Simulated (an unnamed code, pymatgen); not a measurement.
# Zn2CuO3: calculated diffraction lines

Space group Immm (no. 71), a = 2.9580 Å, b = 3.7609 Å, c = 11.3173 Å.

| site | atom | x | y | z |
| --- | --- | --- | --- | --- |
| 4j | Zn | 1/2 | 0 | 0.8444 |
| 2d | Cu | 0 | 1/2 | 0 |
| 2a | O | 0 | 0 | 0 |
| 4j | O | 1/2 | 0 | 0.6695 |

A made-up structure: cell and coordinates come from a PBE relaxation of a made-up starting structure.

Q: Which lines appear with X-rays of λ = 1.2398 Å between 0° and 65°, and how strong are they (the 25 strongest lines; isotropic B of 0.27 Å² (Zn), 0.31 Å² (Cu) and 0.4 Å² (O))?

| 2θ (°) | d (Å) | I | hkl |
| --- | --- | --- | --- |
| 12.579 | 5.6587 | 1.9 | 002 |
| 25.020 | 2.8619 | 1.8 | 101 |
| 25.312 | 2.8293 | 1.6 | 004 |
| 26.918 | 2.6634 | 71.3 | 013 |
| 30.889 | 2.3278 | 71.8 | 103 |
| 30.927 | 2.3250 | 100.0 | 110 |
| 33.506 | 2.1506 | 0.9 | 112 |
| 37.283 | 1.9393 | 2.3 | 015 |
| 38.373 | 1.8862 | 30.0 | 006 |
| 38.496 | 1.8804 | 32.8 | 020 |
| 40.346 | 1.7976 | 4.8 | 105 |
| 40.375 | 1.7963 | 6.5 | 114 |
| 49.335 | 1.4853 | 1.4 | 017 |
| 49.560 | 1.4790 | 13.6 | 200 |
| 50.073 | 1.4648 | 37.5 | 116 |
| 50.148 | 1.4628 | 31.6 | 123 |
| 55.484 | 1.3317 | 16.2 | 026 |
| 56.989 | 1.2994 | 2.5 | 125 |
| 57.295 | 1.2930 | 15.1 | 213 |
| 62.637 | 1.1926 | 4.1 | 019 |
| 62.809 | 1.1897 | 5.5 | 033 |
| 64.365 | 1.1639 | 9.2 | 206 |
| 64.450 | 1.1625 | 10.1 | 220 |
| 64.778 | 1.1573 | 4.9 | 109 |
| 64.968 | 1.1542 | 8.0 | 130 |

The strongest lines are 110 at 30.93°, 103 at 30.89° and 013 at 26.92°. Calculated with pymatgen: kinematic powder X-ray diffraction, neutral independent atoms without anomalous dispersion, Lorentz-polarisation factor of an unpolarised beam without monochromator.

Intensity goes as |F|² × multiplicity × Lorentz-polarisation factor, with F = Σ f exp(−B s²) × Σ exp 2πi(hx + ky + lz) over the elements, s = sin θ/λ (f in electrons):

| hkl | s (Å⁻¹) | Zn: f·T × phase sum | Cu: f·T × phase sum | O: f·T × phase sum | abs F | m | LP | I |
| --- | --- | --- | --- | --- | --- | --- | --- | --- |
| 110 | 0.215 | 23.46 × (-4.00) | 22.66 × (-2.00) | 5.27 × (-2.00) | 149.7 | 4 | 25.3 | 100.0 |
| 015 | 0.258 | 21.80 × (0.70) | 20.94 × (-2.00) | 4.57 × (-0.30) | 27.9 | 4 | 16.9 | 2.3 |
| 112 | 0.232 | 22.78 × (1.50) | 21.96 × (-2.00) | 4.98 × (4.12) | 10.8 | 8 | 21.3 | 0.9 |

For 110, |F| is 88 % of what all atoms in phase would give; for 112 it is 7 %.

Q: Which lines appear with neutrons of λ = 1.494 Å between 10° and 75°, and how strong are they (lines of intensity 2 or more; isotropic B of 1.11 Å² (Zn), 1.27 Å² (Cu) and 1.58 Å² (O))?

| 2θ (°) | d (Å) | I | hkl |
| --- | --- | --- | --- |
| 15.171 | 5.6587 | 4.8 | 002 |
| 30.261 | 2.8619 | 40.0 | 101 |
| 37.436 | 2.3278 | 28.3 | 103 |
| 37.482 | 2.3250 | 100.0 | 110 |
| 40.651 | 2.1506 | 19.1 | 112 |
| 45.311 | 1.9393 | 4.7 | 015 |
| 46.660 | 1.8862 | 63.9 | 006 |
| 46.813 | 1.8804 | 67.3 | 020 |
| 49.109 | 1.7976 | 29.7 | 105 |
| 49.146 | 1.7963 | 23.1 | 114 |
| 56.761 | 1.5715 | 21.0 | 121 |
| 60.672 | 1.4790 | 39.3 | 200 |
| 61.323 | 1.4648 | 67.1 | 116 |
| 61.418 | 1.4628 | 21.3 | 123 |
| 63.545 | 1.4187 | 3.4 | 107 |
| 68.241 | 1.3317 | 58.2 | 026 |
| 70.184 | 1.2994 | 27.9 | 125 |

The strongest lines are 110 at 37.48°, 020 at 46.81° and 116 at 61.32°. These are simulated lines (pymatgen; kinematic powder neutron diffraction, constant wavelength, bound coherent scattering lengths of natural elements, Lorentz factor 1/(sin² θ cos θ), nuclear scattering alone).

Intensity goes as |F|² × multiplicity × Lorentz factor, with F = Σ b exp(−B s²) × Σ exp 2πi(hx + ky + lz) over the elements, s = sin θ/λ (b in fm):

| hkl | s (Å⁻¹) | Zn: b·T × phase sum | Cu: b·T × phase sum | O: b·T × phase sum | abs F | m | L | I |
| --- | --- | --- | --- | --- | --- | --- | --- | --- |
| 110 | 0.215 | 5.40 × (-4.00) | 7.28 × (-2.00) | 5.39 × (-2.00) | 46.9 | 4 | 10.2 | 100.0 |
| 101 | 0.175 | 5.49 × (-2.24) | 7.42 × (2.00) | 5.53 × (3.94) | 24.4 | 4 | 15.2 | 40.0 |
| 114 | 0.278 | 5.21 × (2.87) | 6.99 × (-2.00) | 5.13 × (3.75) | 20.2 | 8 | 6.4 | 23.1 |

For 110, |F| is 69 % of what all atoms in phase would give; for 114 it is 31 %.

Scattering powers: Zn Z = 30, b = 5.68 fm, Cu Z = 29, b = 7.718 fm and O Z = 8, b = 5.803 fm.

Run times and hardware (Zn2CuO3), all on 4 threads of Intel Xeon Platinum 8581C at 2.30GHz (Emerald Rapids), shared host:

| program | run | level | atoms | k-mesh | cutoff | wall time |
| --- | --- | --- | --- | --- | --- | --- |
| pymatgen | X-ray powder pattern | – | – | – | – | 1.2 s |
| pymatgen | neutron powder pattern | – | – | – | – | 0.99 s |
| unnamed code | cell relaxation | PBE, spin-polarised | 6 | 11×11×11 | 420 eV | 82 s |

[A formula made up here can match a known compound.]
